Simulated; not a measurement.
**Simulated STM of 2H-TaSTe, 3 layers, AA**

What would an STM show on 2H-TaSTe, 3 layers, AA at several biases?

Main program and level: unnamed code; plane-wave DFT, LDA, built-in PAW, in the first sound run; inputs show where later runs differ.

### Step 1. The structure

The cell holds 9 atoms: 3 Te, 3 Ta and 3 S. Cell: a = 3.657 Å, b = 3.657 Å, c = 64.845 Å, α = 90.0°, β = 90.0°, γ = 120.0°. Vacuum lies along c.

As a file:

```cif
data_structure
_symmetry_space_group_name_H-M 'P 1'
_symmetry_Int_Tables_number 1
_cell_length_a 3.6573
_cell_length_b 3.6573
_cell_length_c 64.8452
_cell_angle_alpha 90.000
_cell_angle_beta 90.000
_cell_angle_gamma 120.000
_cell_volume 751.14
loop_
_atom_site_label
_atom_site_type_symbol
_atom_site_fract_x
_atom_site_fract_y
_atom_site_fract_z
_atom_site_occupancy
Te1 Te 0.33333 0.66667 0.36934 1
Ta2 Ta 0.00000 0.00000 0.40067 1
S3 S 0.33333 0.66667 0.42406 1
Te4 Te 0.33333 0.66667 0.47264 1
Ta5 Ta 0.00000 0.00000 0.50397 1
S6 S 0.33333 0.66667 0.52736 1
Te7 Te 0.33333 0.66667 0.57594 1
Ta8 Ta 0.00000 0.00000 0.60726 1
S9 S 0.33333 0.66667 0.63066 1
```

### Step 2. Relaxation

The starting cell is a guess, so the in-plane lattice and the atoms are relaxed first, with the slab cut off from its images along the normal.

input.yaml reads:

```yaml
crystal:
  lattice:
    - [3.65726, 0.0, 0.0]
    - [-1.82863, 3.1672800682, 0.0]
    - [0.0, 0.0, 64.8452421226]
  atoms:
    - { symbol: Te, position: [0.3333333333, 0.6666666667, 0.3693408987] }
    - { symbol: Ta, position: [0.0, 0.0, 0.4006670222], spin: 1.0 }
    - { symbol: S, position: [0.3333333333, 0.6666666667, 0.4240621693] }
    - { symbol: Te, position: [0.3333333333, 0.6666666667, 0.4726393647] }
    - { symbol: Ta, position: [0.0, 0.0, 0.5039654883], spin: 1.0 }
    - { symbol: S, position: [0.3333333333, 0.6666666667, 0.5273606353] }
    - { symbol: Te, position: [0.3333333333, 0.6666666667, 0.5759378307] }
    - { symbol: Ta, position: [0.0, 0.0, 0.6072639543], spin: 1.0 }
    - { symbol: S, position: [0.3333333333, 0.6666666667, 0.6306591013] }
  periodic: [true, true, false]
magnetization:
  spin_polarized: true
kpoints:
  mp_grid: { grid: [9, 9, 1] }
hamiltonian:
  xc: lda
scf:
  occupations: { method: fermi_dirac, width: 0.05 }
  convergence: { dr2_threshold: 1.0e-09 }
relax:
  f_tol: 0.015
  max_steps: 90
  cell: {}
output:
  write_potential: true
  write_density: true
  volumetric_format: npy
```

Command:

```
> dft run input.yaml --threads 4 --pin off --max-ram 12288MiB --backend cpu --events-out ev --progress --plain --runs-dir out
```

Numbers of over 12 decimals in the logs are rounded to 6 here.

What it wrote:

```text
Warning: relax.cell: scf.convergence.dr2_threshold = 1e-9 eV is looser than the 1.23959075558e-10 eV advised for a relaxation that steers and ends on the stress (1e-10 eV for each atom of the cell: 9, times the square of relax.cell.stress_2d_tol = 0.05 N/m over 26.9 Å (the atoms' height at the walk's start and 5 Å past either face), 1.856e-2 GPa, over a crystal's default 0.05). What an SCF threshold leaves in a stress goes as its square root, and in the free energy as the threshold itself, and one threshold admits the most on a small cell: [figures from the program's tests cut] Set scf.convergence.dr2_threshold to 1.23959075558e-10 eV or tighter. [rest of the remark cut]
Engine: dft, aarch64-unknown-linux-gnu
Pseudopotentials: kind: paw
Pseudopotential: Te, paw, valence charge 16, recommended cutoff 420 eV (normal), Te.paw
Pseudopotential: Ta, paw, valence charge 13, recommended cutoff 420 eV (normal), Ta.paw
Pseudopotential: S, paw, valence charge 6, recommended cutoff 420 eV (normal), S.paw
Functional definition: SPW92
  exchange = slater_x
  correlation = pw_c
Crystal: 9 atoms, lattice volume = 751.139 Å³
Basis set: ecut = 420 eV, 14497 PW (Γ)
Bands: 65, of which v1, the nominal top of the filled ones, is band 53 counted from 1 (52 counted from 0)
Symmetry: 6 space group operations
Space group: P3m1 (ITA 156), of the structure as read, at distance tolerance 9.1e-5 Å
Magnetic group: BNS 156.49 (UNI 1279), of the structure as read, at distance tolerance 9.1e-5 Å
k-points: 12 of 81 (time reversal used)
Non-local potential: Te, projectors of the file, l = 0: 2, l = 1: 2, l = 2: 2, l = 3: 2
Non-local potential: Ta, projectors of the file, l = 0: 3, l = 1: 2, l = 2: 2, l = 3: 1
Non-local potential: S, projectors of the file, l = 0: 2, l = 1: 2, l = 2: 2
PAW form: soft (Blöchl's): semilocal exchange-correlation on the pseudo side does not see the compensation charge
PAW frozen core: Te, regenerated for the run's functional, and the local potential with it (the file was generated under x = pbe(κ = 0.804, μ = 0.219515), c = pbe(β = 0.066725))
PAW frozen core: Ta, regenerated for the run's functional, and the local potential with it (the file was generated under x = pbe(κ = 0.804, μ = 0.219515), c = pbe(β = 0.066725))
PAW frozen core: S, regenerated for the run's functional, and the local potential with it (the file was generated under x = pbe(κ = 0.804, μ = 0.219515), c = pbe(β = 0.066725))
PAW one-centre angular grid: Te, 590 points (default); XC on 64 Gauss nodes
PAW one-centre angular grid: Ta, 590 points (default); XC on 64 Gauss nodes
PAW one-centre angular grid: S, 110 points (default); XC on 64 Gauss nodes
Initial density: superposition of atomic densities (neutral atoms: chi_scale 0, normalization atom)
Starting moments: Σ|m| = 3 μB on 3 of 9 sites
Initial wavefunctions: pseudopotential atomic-orbital guess
Functional: x = slater, c = lda
SCF iter   1: F=—  HF=-52143.105710 eV  |F-HF|=—  |Δ(HF+E_count)|=         —  Δρ=1.10e-2 (↑1.10e-2 ↓8.90e-3)  dr2=5.23e0  dr2_m=7.81e-2  M=2.056 μB ∫|m|=2.304 μB  β_m=0.30  ethr=3.10e-3  ⟨swp⟩=12.5  Hψ=8842  notcnv=0
Mixer restart at iter 1: flushing history
preconditioner: auto → LDOS  [metal: Δε(μ)=0.034 eV  Ē_g=7.475 eV  σ=0.050 eV  W_gap=0.17  n_scr=40 (ndim 8)  ℏωp=9.7 eV  f_vac=0.679  D(μ)=4.63/eV (n_scr^D=20)]
spin=Collinear: LDOS preconditioning applied to the charge; magnetization (m = ρ↑ − ρ↓) channel mixes plain (no charge-response kernel on spin).
SCF iter   2: F=—  HF=-52142.178354 eV  |F-HF|=—  |Δ(HF+E_count)|=   9.27e-1  Δρ=7.46e-3 (↑7.46e-3 ↓5.84e-3)  dr2=1.75e0  dr2_m=4.34e-2  M=1.979 μB ∫|m|=2.195 μB  β_m=0.49  ethr=3.10e-3  ⟨swp⟩=2.5  Hψ=2407  notcnv=0  defer=99
SCF iter   3: F=—  HF=-52141.837051 eV  |F-HF|=—  |Δ(HF+E_count)|=   3.41e-1  Δρ=2.50e-3 (↑2.50e-3 ↓2.19e-3)  dr2=1.25e-1  dr2_m=9.73e-3  M=1.753 μB ∫|m|=1.887 μB  β_m=0.59  ethr=1.67e-3  ⟨swp⟩=4.2  Hψ=3190  notcnv=0  defer=100
SCF iter   4: F=—  HF=-52141.898212 eV  |F-HF|=—  |Δ(HF+E_count)|=         —  Δρ=2.42e-3 (↑2.42e-3 ↓1.90e-3)  dr2=3.09e-2  dr2_m=2.95e-2  M=1.137 μB ∫|m|=1.190 μB  β_m=0.59  ethr=1.20e-4  ⟨swp⟩=3.2  Hψ=3232  notcnv=0  defer=112
SCF iter   5: F=—  HF=-52141.896993 eV  |F-HF|=—  |Δ(HF+E_count)|=   1.22e-3  Δρ=1.31e-3 (↑1.31e-3 ↓1.26e-3)  dr2=4.12e-3  dr2_m=1.12e-2  M=0.934 μB ∫|m|=0.965 μB  β_m=0.80  ethr=2.94e-5  ⟨swp⟩=2.8  Hψ=2595  notcnv=0  defer=112
SCF iter   6: F=—  HF=-52141.901929 eV  |F-HF|=—  |Δ(HF+E_count)|=   4.94e-3  Δρ=6.17e-4 (↑5.87e-4 ↓6.17e-4)  dr2=1.99e-3  dr2_m=2.30e-3  M=0.584 μB ∫|m|=0.597 μB  β_m=0.87  ethr=3.92e-6  ⟨swp⟩=3.0  Hψ=3359  notcnv=0  defer=112
SCF iter   7: F=—  HF=-52141.903413 eV  |F-HF|=—  |Δ(HF+E_count)|=   1.48e-3  Δρ=3.59e-4 (↑3.19e-4 ↓3.59e-4)  dr2=8.17e-4  dr2_m=7.47e-4  M=0.369 μB ∫|m|=0.376 μB  β_m=0.93  ethr=1.89e-6  ⟨swp⟩=3.0  Hψ=3215  notcnv=0  defer=112
SCF iter   8: F=—  HF=-52141.904434 eV  |F-HF|=—  |Δ(HF+E_count)|=   1.02e-3  Δρ=1.52e-4 (↑1.52e-4 ↓1.33e-4)  dr2=3.20e-4  dr2_m=9.50e-5  M=0.138 μB ∫|m|=0.140 μB  β_m=0.87  ethr=7.79e-7  ⟨swp⟩=3.0  Hψ=3284  notcnv=0  defer=112
SCF iter   9: F=—  HF=-52141.904508 eV  |F-HF|=—  |Δ(HF+E_count)|=   7.37e-5  Δρ=5.51e-5 (↑5.51e-5 ↓4.76e-5)  dr2=3.15e-5  dr2_m=1.65e-5  M=0.030 μB ∫|m|=0.045 μB  β_m=0.94  ethr=3.05e-7  ⟨swp⟩=3.0  Hψ=3313  notcnv=0  defer=112
SCF iter  10: F=—  HF=-52141.904523 eV  |F-HF|=—  |Δ(HF+E_count)|=   1.54e-5  Δρ=3.72e-5 (↑3.71e-5 ↓3.72e-5)  dr2=1.01e-5  dr2_m=8.67e-6  M=0.026 μB ∫|m|=0.032 μB  β_m=0.97  ethr=3.00e-8  ⟨swp⟩=3.0  Hψ=3143  notcnv=0  defer=112
SCF iter  11: F=—  HF=-52141.904534 eV  |F-HF|=—  |Δ(HF+E_count)|=   1.03e-5  Δρ=2.24e-5 (↑2.18e-5 ↓2.24e-5)  dr2=4.28e-6  dr2_m=2.88e-6  M=0.001 μB ∫|m|=0.022 μB  β_m=0.98  ethr=9.66e-9  ⟨swp⟩=3.0  Hψ=3456  notcnv=0  defer=112
SCF iter  12: F=—  HF=-52141.904536 eV  |F-HF|=—  |Δ(HF+E_count)|=   2.40e-6  Δρ=1.27e-5 (↑1.21e-5 ↓1.27e-5)  dr2=1.78e-6  dr2_m=9.50e-7  M=0.001 μB ∫|m|=0.013 μB  β_m=0.99  ethr=4.07e-9  ⟨swp⟩=3.0  Hψ=3472  notcnv=0  defer=112
SCF iter  13: F=—  HF=-52141.904537 eV  |F-HF|=—  |Δ(HF+E_count)|=   1.16e-6  Δρ=5.93e-6 (↑5.93e-6 ↓5.63e-6)  dr2=7.24e-7  dr2_m=1.56e-7  M=0.000 μB ∫|m|=0.005 μB  β_m=0.88  ethr=1.69e-9  ⟨swp⟩=3.0  Hψ=3373  notcnv=0  defer=112
SCF iter  14: F=—  HF=-52141.904537 eV  |F-HF|=—  |Δ(HF+E_count)|=   2.31e-7  Δρ=1.42e-6 (↑1.37e-6 ↓1.42e-6)  dr2=9.78e-8  dr2_m=6.88e-9  M=0.000 μB ∫|m|=0.001 μB  β_m=0.80  ethr=6.90e-10  ⟨swp⟩=3.2  Hψ=3493  notcnv=0  defer=112
[...]
Initial wavefunctions: pseudopotential atomic-orbital guess (no wavefunctions were taken with the density)
iter 1 solved again at ethr=6.13e-7 eV; its pass at ethr=3.10e-3 eV (dr2=6.43e-4 eV) is discarded
SCF iter   1: F=—  HF=-52144.098453 eV  |F-HF|=—  |Δ(HF+E_count)|=         —  Δρ=2.91e-5 (↑2.91e-5 ↓2.91e-5)  dr2=2.98e-6  dr2_m=3.97e-12  M=0.000 μB ∫|m|=0.000 μB  β_m=0.65  ethr=6.13e-7  ⟨swp⟩=6.2  Hψ=16210  notcnv=0
preconditioner: auto → LDOS  [metal: Δε(μ)=0.011 eV  Ē_g=8.010 eV  σ=0.050 eV  W_gap=0.05  n_scr=34 (ndim 8)  ℏωp=10.3 eV  f_vac=0.675  D(μ)=12.50/eV (n_scr^D=38)]
spin=Collinear: LDOS preconditioning applied to the charge; magnetization (m = ρ↑ − ρ↓) channel mixes plain (no charge-response kernel on spin).
SCF iter   2: F=—  HF=-52144.098310 eV  |F-HF|=—  |Δ(HF+E_count)|=   1.43e-4  Δρ=9.80e-6 (↑9.80e-6 ↓9.80e-6)  dr2=5.83e-7  dr2_m=1.99e-12  M=0.000 μB ∫|m|=0.000 μB  β_m=0.55  ethr=2.84e-9  ⟨swp⟩=3.9  Hψ=4211  notcnv=0
SCF iter   3: F=—  HF=-52144.098311 eV  |F-HF|=—  |Δ(HF+E_count)|=   1.38e-7  Δρ=2.80e-6 (↑2.80e-6 ↓2.80e-6)  dr2=6.30e-8  dr2_m=1.41e-12  M=0.000 μB ∫|m|=0.000 μB  β_m=0.65  ethr=5.55e-10  ⟨swp⟩=2.7  Hψ=2302  notcnv=0
SCF iter   4: F=—  HF=-52144.098311 eV  |F-HF|=—  |Δ(HF+E_count)|=   3.27e-8  Δρ=2.41e-7 (↑2.34e-7 ↓2.41e-7)  dr2=8.21e-9  dr2_m=9.23e-13  M=0.000 μB ∫|m|=0.000 μB  β_m=0.74  ethr=6.00e-11  ⟨swp⟩=2.9  Hψ=2963  notcnv=0
SCF iter   5: F=—  HF=-52144.098311 eV  |F-HF|=—  |Δ(HF+E_count)|=   3.63e-9  Δρ=1.37e-7 (↑1.37e-7 ↓1.33e-7)  dr2=7.37e-9  dr2_m=2.81e-13  M=0.000 μB ∫|m|=0.000 μB  β_m=0.73  ethr=7.82e-12  ⟨swp⟩=2.5  Hψ=2525  notcnv=0
SCF iter   6: F=-52144.098311 eV  HF=-52144.098311 eV  |F-HF|=7.06e-10  |Δ(HF+E_count)|=  1.46e-10  Δρ=5.53e-8 (↑5.53e-8 ↓5.47e-8)  dr2=2.16e-10  dr2_m=1.65e-13  M=0.000 μB ∫|m|=0.000 μB  ethr=1.00e-12  ⟨swp⟩=15.2  Hψ=13610  notcnv=0
the starting moments were not kept: the SCF closed with an absolute magnetisation of 5.8e-6 μB, where they sum to 3 μB in size (3 sites). That is at most 0.1 of that sum. Measured as dr2_m measures the in/out step, that magnetisation stands 1.4e-12 eV from none, at or under the dr2_threshold of 1.0e-9 eV: it is no larger than a step whose dr2_m would equal this threshold.
SCF 7 converged in 6 iterations: F = -52144.098311 eV  dr2 = 2.16e-10
relax step   7: F+E_penalty+E_count = -52144.09831057 eV  Δ(F+E_penalty+E_count) = +3.798e-3 eV  max|allowed force component| = 7.192e-3 eV/Å  Δτ_max = 0.0000 Å  P = +0.005 N/m  Ω = 666.823 Å³  fix = [c, alpha, beta]  reactions: c +0.000 N/m  stress off target by 5.42e-3 N/m on what of the cell is left free  SCF on the basis re-selected at this cell (its energy is not comparable with the rows above)  (6 SCF iters)
basis re-selected at this cell: Δ(F+E_penalty+E_count) = +3.798e-3 eV, ΔP = -0.026 N/m vs the last step (what re-selecting the basis moved, of the pressure what is left beyond the Pulay correction that the steps carried, after the strain that the cell walked since its last selection, with what the two solves' SCF thresholds leave and, on support functions, any second-order correction that the steps lacked; it is no measure of the basis error at this ecutwfc). The dense FFT grid was sized anew with the basis: this SCF ran on 24×24×450 points, the steps before it on 25×25×450, so part of this shift can come from that change (see relax.cell in the input reference). [rest of the remark cut]
WARN: The output density's exchange-correlation potential varies sharply where the density is thin. Do not read a vacuum level from v_tot or v_xc, or from such a field of the output density. On a cell that repeats whose density bears no net charge and no dipole along the vacuum's axis use v_es (v_loc + v_h of the components); under efield.dipole_correction with no amplitude use v_es + v_field, which holds any externa [...]
SCF converged after 6 iterations
Magnetization: 0.0000 μB (52.5000 up, 52.5000 down)
Absolute magnetization: 0.0000 μB (∫|ρ↑−ρ↓|, with the PAW one-centre terms)
Spin contamination: 0.0000 ħ² per cell (⟨S²⟩ above its minimum at these occupations)
Per-site moments (μB) at R_I (Å): [(7.530591180782694e-8, 1.143978), (4.1370144940614083e-7, 1.003449), (1.067693840201633e-7, 1.003449), (9.451143218901067e-8, 1.144329), (4.7096935436278196e-7, 1.003832), (1.2412360101908004e-7, 1.003832), (2.169007093560686e-7, 1.144551), (1.192352253638215e-6, 1.003428), (3.2720932434248826e-7, 1.003428)]
Free energy (F): -52144.098311 eV
Harris-Foulkes:  -52144.098311 eV  (|F-HF|=7.06e-10)
Internal energy: -52144.001894 eV  (E = F + TS)
E sigma→0 (E₀):  -52144.050102 eV
Entropy (-TS):   -0.096417 eV (-10.713 meV/atom)
Fermi energy:    -5.342175 eV
--- Per-component energies (eV) ---
  E_band       = -2936.546741
  E_kinetic    = 1976.629348
  E_local      = -926143.264580  (includes V_loc(G=0)·N_el)
  E_nonlocal   = -764.159345
  E_hartree    = 462355.437926
  E_xc         = -1315.129216
  E_vxc        = -1195.610906  (∫ρ·V_xc dr)
  E_paw        = -39684.948727  (= ΣΔE_a)
  E_vpaw       = -1521.018667  (= ΣTr[D̂ρ^β])
  E_aug_tail   = -0.000142  (compensation charges beyond the density's cutoff)
  E_ewald      = 451428.160559
  E_core_change = 3.272285  (= ΣΔE_core)
  E_smearing   = -0.096417  (= −TS)
  E_closure    = 0.000000  (closes the sum)
  Σ components = -52144.098311   (vs F -52144.098311, Δ=0.00e0)
--- Forces (eV/Å), atoms counted from 1 ---
  atom   1  Te     0.00000000    -0.00000000     0.00590003
  atom   2  Ta     0.00000000    -0.00000000    -0.00722863
  atom   3  S      0.00000000    -0.00000000     0.00058434
  atom   4  Te    -0.00000000    -0.00000000     0.00337773
  atom   5  Ta     0.00000000    -0.00000000    -0.00623266
  atom   6  S      0.00000000    -0.00000000     0.00233727
  atom   7  Te    -0.00000000    -0.00000000     0.00395024
  atom   8  Ta     0.00000000    -0.00000000    -0.00166893
  atom   9  S      0.00000000    -0.00000000    -0.00134805
  max |Σ_I F_I| component: 3.29e-4 eV/Å
--- 2D stress c σ (N/m, compression-positive) ---
        0.005420       0.000000       0.000000
        0.000000       0.005420       0.000000
        0.000000       0.000000       0.000000
  P = ½ c Tr σ = 0.0054 N/m
--- Band table (eV; the first three rows and the last of 24) ---
  k-point 0 ↑: bands = [... 49 lower, -5.6866, -5.6866, -4.5736, -4.3430, -4.1349, -2.1878, -2.1878, -2.1571, ... 8 higher]
  k-point 1 ↑: bands = [... 49 lower, -5.8548, -5.8439, -4.6947, -4.5482, -4.4204, -2.5754, -2.5119, -2.4547, ... 8 higher]
  k-point 2 ↑: bands = [... 49 lower, -6.0307, -6.0229, -5.2623, -5.2197, -5.1837, -3.2874, -3.1297, -2.9811, ... 8 higher]
  k-point 11 ↓: bands = [... 49 lower, -6.9631, -6.6131, -5.0930, -5.0626, -5.0281, -3.5404, -3.5204, -3.4975, ... 8 higher]
  the weakly bound empty levels are not read free of the cell's end (no_gap_told)
--- Relaxed structure (6 steps of the walk, 6 accepted, 1 SCFs on fresh bases) ---
  F+E_penalty+E_count = -52144.09831057 eV   max|allowed force component| = 7.192e-3 eV/Å   (the final SCF, on the basis selected at the relaxed cell)
  cell:  # Å, volume = 666.8229 Å³
    - [3.445886, 0, 0]
    - [-1.722943, 2.984225, 0]
    - [0, 0, 64.8452421226]
  atoms:
    - { symbol: Te, position: [0.333333, 0.666667, 0.366790] }
    - { symbol: Ta, position: [-9.276774695315718e-18, -3.700743415524894e-17, 0.396586] }
    - { symbol: S, position: [0.333333, 0.666667, 0.418173] }
    - { symbol: Te, position: [0.333333, 0.666667, 0.474232] }
    - { symbol: Ta, position: [1.837429422800666e-19, -3.700743415524894e-17, 0.504046] }
    - { symbol: S, position: [0.333333, 0.666667, 0.525658] }
    - { symbol: Te, position: [0.333333, 0.666667, 0.581724] }
    - { symbol: Ta, position: [9.743469804178879e-18, -3.700743415524894e-17, 0.611551] }
    - { symbol: S, position: [0.333333, 0.666667, 0.633136] }
```

It took 7.3 min on 4 threads of Arm Neoverse V1, shared host; peak memory 1.8 GiB.

The steps of the relaxation:

| step | energy less that of the first step (eV) | largest force component (eV/Å) | volume (Å³) |
| --- | --- | --- | --- |
| 1 | 0.0000 | 2.4486 | 751.14 |
| 2 | -1.8192 | 0.9859 | 710.95 |
| 3 | -2.1533 | 0.2336 | 653.89 |
| 4 | -2.1942 | 0.1095 | 668.37 |
| 5 | -2.1974 | 0.0070 | 667.22 |
| 6 | -2.1976 | 0.0073 | 666.82 |
| 7* | -2.1938 | 0.0072 | 666.82 |

Relaxation steps marked * repeat the geometry before them on a plane-wave basis chosen anew for their cell, so energy and pressure can jump there.

Forces are held to the 6 operations that the run works with; a distortion that breaks them can't arise in this run.

| cell as run | before | after | change |
| --- | --- | --- | --- |
| a (Å) | 3.657 | 3.446 | -5.8 % |
| b (Å) | 3.657 | 3.446 | -5.8 % |

The atoms that moved most (Å, along periodic axes as changes of fractional coordinates times the final cell, across vacuum about the mean position):

| atom | dx | dy | dz | length |
| --- | --- | --- | --- | --- |
| S3 | 0.000 | 0.000 | -0.382 | 0.382 |
| Te7 | 0.000 | 0.000 | 0.375 | 0.375 |
| Ta8 | 0.000 | 0.000 | 0.278 | 0.278 |
| Ta2 | 0.000 | 0.000 | -0.265 | 0.265 |
| Te1 | 0.000 | 0.000 | -0.165 | 0.165 |
| S9 | 0.000 | 0.000 | 0.161 | 0.161 |
| S6 | 0.000 | 0.000 | -0.110 | 0.110 |
| Te4 | 0.000 | 0.000 | 0.103 | 0.103 |

This step gave:

* energy at zero smearing: -52144.0501 eV

The lattice constant a goes from 3.657 to 3.446 Å.

(Continued in part 2 of 3.)

[Logs are printed without paths, hosts, clocks, repeated set-up lines and the standing remarks that a program may print on its own settings, such as how far it seeks lower states.]

[Hosts, paths, dates, database ids (printed as entryN), source tags and the programs' standing remarks are cut or masked in the printed files.]
